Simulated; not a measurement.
**One atom changed in random wurtzite alloy of AlN and GaN**

Question: what does In on a Ga site do to the bonds and levels near the site?

Calculated with an electronic-structure code; Kohn-Sham DFT, PBE, PAW set soft_1, plane waves.

## 1. The starting structure

The cell holds 72 atoms: 19 Al, 36 N and 17 Ga. Cell: a = 9.445 Å, b = 9.445 Å, c = 10.156 Å, α = 90.0°, β = 90.0°, γ = 120.0°. Wurtzite AlN, 3 x 3 x 2 conventional cells, 17 of 36 Al sites given to Ga at random (x = 0.472), lattice by Vegard's rule (a = 3.148 A, c = 5.078 A); not relaxed, displaced by a Gaussian of 0.02 A.

## 2. The script

The script builds the cell with ASE, from fixed seeds where it draws at random, so the run can be repeated from this text alone. Only Γ is sampled; the cell is 8.1 Å or more across in its periodic directions. That is coarse for a crystal this narrow. A smearing of 0.025 eV is typed, for levels that come near the Fermi level; it changes nothing where a wide gap is open. The PAW files are read from a folder beside the script (unnamed code's set soft_1), and the density starts from superposed atoms. Relaxations have a force tolerance of 0.05 eV/Å and at most 120 steps, at fixed cell. The atoms of both cells are relaxed, so that the comparison isn't against displaced atoms; any strain of the cell stays.

File local_change.py:

```python
import time
import warnings
from pathlib import Path
import numpy as np
from ase.build import bulk
from ase.geometry import find_mic
import dft as az

warnings.simplefilter("ignore", az.DeckWarning)
u = bulk('AlN', 'wurtzite', a=3.1484, c=5.0779, u=0.3796)
atoms = u.repeat([3, 3, 2])
rng = np.random.default_rng(2114)
sites = rng.permutation([a.index for a in atoms if a.symbol == 'Al'])
new = ['Ga'] * 17
for k, e in zip(sites, new): atoms[k].symbol = e
atoms.rattle(0.02, seed=2114)
atoms.wrap()
print(f"{len(atoms)} atoms ({atoms.get_chemical_formula()}), volume {atoms.get_volume():.1f} A^3")

def setup(atoms):
    return (
        az.Crystal.from_ase(atoms)
        .calculation()
        .functional("pbe")
        .pseudopotentials("paw", paw={"folder": "./paw"}, xc_functional="pbe")
        .basis(420)
        .kpoints(1, 1, 1)
        .occupations("fermi_dirac", width=0.025)
    )

def relaxed(atoms):
    steps = []
    calc = setup(atoms).relax(force_tolerance=0.05, max_steps=120).forces()
    keep = lambda event: steps.append(event["data"]) if event["event"] == "relax_step" and event["data"].get("accepted", True) else None
    try:
        az.Session.from_yaml(calc.to_yaml()).plan(threads=4).execute(on_event=keep)
    except az.NonConvergedError as error:
        print("relaxation stopped at the step limit:", str(error).split(". ")[0])
    final = atoms.copy()
    final.set_cell(steps[-1].get("cell_ang", atoms.cell))
    final.positions = steps[-1]["positions_ang"]
    print(f"{len(steps)} steps, energy change {steps[-1]['lagrangian_ev'] - steps[0]['lagrangian_ev']:+.3f} eV, largest force component {steps[-1]['allowed_force_max_ev_ang']:.3f} eV/A", flush=True)
    return final

def gap_of(report):
    e = np.concatenate(report["eigenvalues_ev"]); f = np.concatenate(report["occupations"])
    f = f / f.max()  # a half-filled level counts on both sides, so the gap is then zero
    return e[f > 0.3].max(), e[f < 0.7].min()

site = 20
where = atoms.positions[site].copy()
changed = atoms.copy()
changed[site].symbol = "In"
valence = {'Al': 3, 'In': 13, 'N': 5, 'Ga': 13}
results = {}
for name, cell in (("as built", atoms), ("In on site 20", changed)):
    start = time.time()
    final = relaxed(cell)
    final.set_constraint()
    out = setup(final).forces().band_table().populations(orbitals="intrinsic").run(threads=4)
    r = out.report
    rows = np.genfromtxt(Path(out.write_results(name.replace(" ", "_"))) / "populations.tsv", dtype=str, comments="#")
    q = np.array([valence[x] for x in final.symbols]) - np.bincount(rows[:, 0].astype(int), weights=rows[:, 4:].astype(float).sum(1))
    homo, lumo = gap_of(r)
    results[name] = r["free_energy_ev"]
    print(f"\n{name}: F = {r['free_energy_ev']:.4f} eV, gap {max(lumo - homo, 0):.3f} eV, moment {r['magnetization_mub']:.2f} muB, largest force {np.linalg.norm(r['forces_ev_ang'], axis=1).max():.3f} eV/A, {time.time() - start:.0f} s")
    centre = final.positions[site] if len(final) == len(atoms) else where
    where = centre
    d = np.linalg.norm(find_mic(final.positions - centre, final.cell)[0], axis=1)
    moved = np.linalg.norm(find_mic(final.positions - cell.positions, final.cell)[0], axis=1)
    print("  nearest the site: atom, distance (A), charge (e), move in the relaxation (A)")
    for a in np.argsort(d)[:9]:
        print(f"  {final.symbols[a]:2s}{a:4d} {d[a]:7.3f} {q[a]:+7.3f} {moved[a]:7.3f}")
    levels = np.sort(np.concatenate(r["eigenvalues_ev"])) - r["fermi_energy_ev"]
    middle = np.searchsorted(levels, 0)
    print("  levels about E_F (eV):", levels[max(middle - 6, 0) : middle + 6].round(2).tolist())
first, second = results.values()
print(f"\nF(changed) - F(as built) = {second - first:.3f} eV (no chemical potentials taken off)")
```

On the command line:

```sh
> python local_change.py
```

The log of the run:

```text
72 atoms (Al19Ga17N36), volume 784.6 A^3
4 steps, energy change -2.010 eV, largest force component 0.048 eV/A

as built: F = -88410.7475 eV, gap 2.999 eV, moment 0.00 muB, largest force 0.049 eV/A, 34 s
  nearest the site: atom, distance (A), charge (e), move in the relaxation (A)
  Ga  20   0.000  +0.793   0.039
  N   13   1.943  -0.885   0.090
  N   19   1.952  -0.883   0.053
  N   61   1.955  -0.944   0.056
  N   21   1.957  -1.015   0.064
  Al  22   3.118  +1.101   0.059
  Ga  14   3.119  +0.796   0.051
  Ga  18   3.132  +0.793   0.021
  Al   4   3.135  +1.101   0.035
  levels about E_F (eV): [-1.96, -1.92, -1.89, -1.6, -1.59, -1.5, 1.5, 3.5, 3.54, 3.54, 3.59, 3.6]
4 steps, energy change -3.522 eV, largest force component 0.034 eV/A

In on site 20: F = -90223.8240 eV, gap 2.932 eV, moment 0.00 muB, largest force 0.042 eV/A, 36 s
  nearest the site: atom, distance (A), charge (e), move in the relaxation (A)
  In  20   0.000  +0.950   0.046
  N   13   2.094  -0.919   0.166
  N   21   2.103  -1.050   0.208
  N   61   2.103  -0.977   0.191
  N   19   2.116  -0.911   0.185
  N   23   3.143  -1.012   0.014
  Al   4   3.156  +1.097   0.026
  Ga  68   3.157  +0.783   0.032
  Al  28   3.160  +1.102   0.041
  levels about E_F (eV): [-1.93, -1.84, -1.77, -1.56, -1.56, -1.47, 1.47, 3.26, 3.51, 3.53, 3.56, 3.6]

F(changed) - F(as built) = -1813.076 eV (no chemical potentials taken off)
```

It took 71 s on 4 threads of Arm Neoverse V1, shared host; peak memory 1.2 GiB.

## 3. Outcome

```
distance to the 4 nearest N               : 1.952 → 2.104 Å on average
energy difference, no chemical potentials : -1813.1 eV
gap on the mesh                           : 3.00 → 2.93 eV
```

With In in place of Ga the distance from the site to its first shell goes from 1.952 to 2.104 Å for the 4 N. The distance between filled and empty levels goes from 3.00 to 2.93 eV. The levels of the two cells aren't aligned or projected, so a change can't be laid to the new atom's own level or to a shifted band edge. Only the neutral cell was run, with its images one cell apart, and the energy difference becomes a formation energy only with chemical potentials. Unless the band edges fold onto the sampled k-points, the gap at this level is narrower than the printed one, by up to an eV in wide bands, and a small gap may close. Local and semilocal functionals put gaps too low. The k-sampling is coarse for a crystal this narrow and wasn't tested: gaps can be off by tenths of an eV or more and small forces by their own size; differences on the same mesh are the more reliable part, a hybrid's apart.

[Logs are printed without paths, hosts, clocks, repeated set-up lines and the standing remarks that a program may print on its own settings, such as how far it seeks lower states.]

[Hosts, paths, dates, database ids (printed as entryN), source tags and the programs' standing remarks are cut or masked in the printed files.]

[Scripts of this kind were picked in part by their result: those with far moves, changed bonds, near-zero gaps or large misses at database cells are mostly left out.]
